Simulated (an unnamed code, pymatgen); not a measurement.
**What does CrSeS look like in a diffractometer?**

```
sample
1.0
    3.1272483100     0.0000000000     0.0000000000
   -1.5636241600     2.7082764800     0.0000000000
    0.0000000000     0.0000000000    21.6815673300
Se Cr S
3 3 3
Direct
0.00000000 0.00000000 0.26251000
0.66666667 0.33333333 0.59584000
0.33333333 0.66666667 0.92918000
0.00000000 0.00000000 0.00367000
0.66666667 0.33333333 0.33701000
0.33333333 0.66666667 0.67034000
0.33333333 0.66666667 0.06942000
0.00000000 0.00000000 0.40275000
0.66666667 0.33333333 0.73608000
```

A made-up structure: cell and coordinates come from a PBE relaxation of a made-up starting structure.

Predict the lines for Cu Kα (mean) X-rays, λ = 1.54184 Å, 10° to 85° (the 25 strongest lines), with isotropic B of 0.26 Å² (Se), 0.3 Å² (Cr) and 0.27 Å² (S).

| 2θ (°) | d (Å) | I | hkl |
| --- | --- | --- | --- |
| 12.247 | 7.2272 | 100.0 | 003 |
| 24.636 | 3.6136 | 5.3 | 006 |
| 33.341 | 2.6874 | 32.2 | 101 |
| 34.123 | 2.6275 | 5.4 | 012 |
| 37.109 | 2.4227 | 25.1 | 104 |
| 37.327 | 2.4091 | 2.2 | 009 |
| 39.219 | 2.2971 | 19.2 | 015 |
| 44.435 | 2.0388 | 26.0 | 107 |
| 47.459 | 1.9157 | 24.8 | 018 |
| 50.514 | 1.8068 | 4.6 | 0 0 12 |
| 57.860 | 1.5937 | 4.4 | 0 1 11 |
| 59.080 | 1.5636 | 14.5 | 110 |
| 60.589 | 1.5283 | 8.1 | 113 |
| 64.464 | 1.4454 | 3.2 | 0 0 15 |
| 64.988 | 1.4350 | 2.1 | 116 |
| 65.756 | 1.4201 | 3.1 | 1 0 13 |
| 69.558 | 1.3515 | 3.3 | 021 |
| 69.980 | 1.3444 | 2.1 | 0 1 14 |
| 71.861 | 1.3138 | 3.1 | 024 |
| 72.000 | 1.3116 | 1.9 | 119 |
| 73.228 | 1.2926 | 2.6 | 205 |
| 76.828 | 1.2407 | 4.6 | 027 |
| 79.010 | 1.2119 | 2.9 | 1 0 16 |
| 79.050 | 1.2113 | 4.9 | 208 |
| 81.389 | 1.1823 | 6.1 | 1 1 12 |

The strongest lines are 003 at 12.25°, 101 at 33.34° and 107 at 44.44°. Calculated with pymatgen: kinematic powder X-ray diffraction, neutral independent atoms without anomalous dispersion, Lorentz-polarisation factor of an unpolarised beam without monochromator. In this Laue class inequivalent planes fall at the same angle; a line is named by one strong member, which may differ between radiations.

Intensity goes as |F|² × multiplicity × Lorentz-polarisation factor, with F = Σ f exp(−B s²) × Σ exp 2πi(hx + ky + lz) over the elements, s = sin θ/λ (f in electrons):

| hkl | s (Å⁻¹) | Se: f·T × phase sum | Cr: f·T × phase sum | S: f·T × phase sum | abs F | m | LP | I |
| --- | --- | --- | --- | --- | --- | --- | --- | --- |
| 003 | 0.069 | 32.63 × (0.70-2.92i) | 22.76 × (2.99+0.21i) | 15.03 × (0.78+2.90i) | 112.9 | 2 | 172.8 | 100.0 |
| 104 | 0.206 | 26.42 × (2.85+0.93i) | 17.81 × (2.99+0.28i) | 10.82 × (-2.30-1.93i) | 104.0 | 6 | 17.0 | 25.1 |
| 006 | 0.138 | 29.56 × (-2.67-1.36i) | 20.33 × (2.97+0.41i) | 12.89 × (-2.60+1.50i) | 53.5 | 2 | 41.1 | 5.3 |

For 003, |F| is 53 % of what all atoms in phase would give; for 006 it is 28 %.

Measured cost of the runs behind these results (CrSeS), all on 4 threads of Arm Neoverse V1, shared host:

| program | run | level | atoms | k-mesh | cutoff | wall time |
| --- | --- | --- | --- | --- | --- | --- |
| pymatgen | X-ray powder pattern | – | – | – | – | 1.7 s |
| unnamed code | cell relaxation | PBE, spin-polarised | 3 | 9×9×9 | 420 eV | 2.4 min |

[Logs are printed without paths, hosts, clocks, repeated set-up lines and the standing remarks that a program may print on its own settings, such as how far it seeks lower states.]

[A formula made up here can match a known compound.]
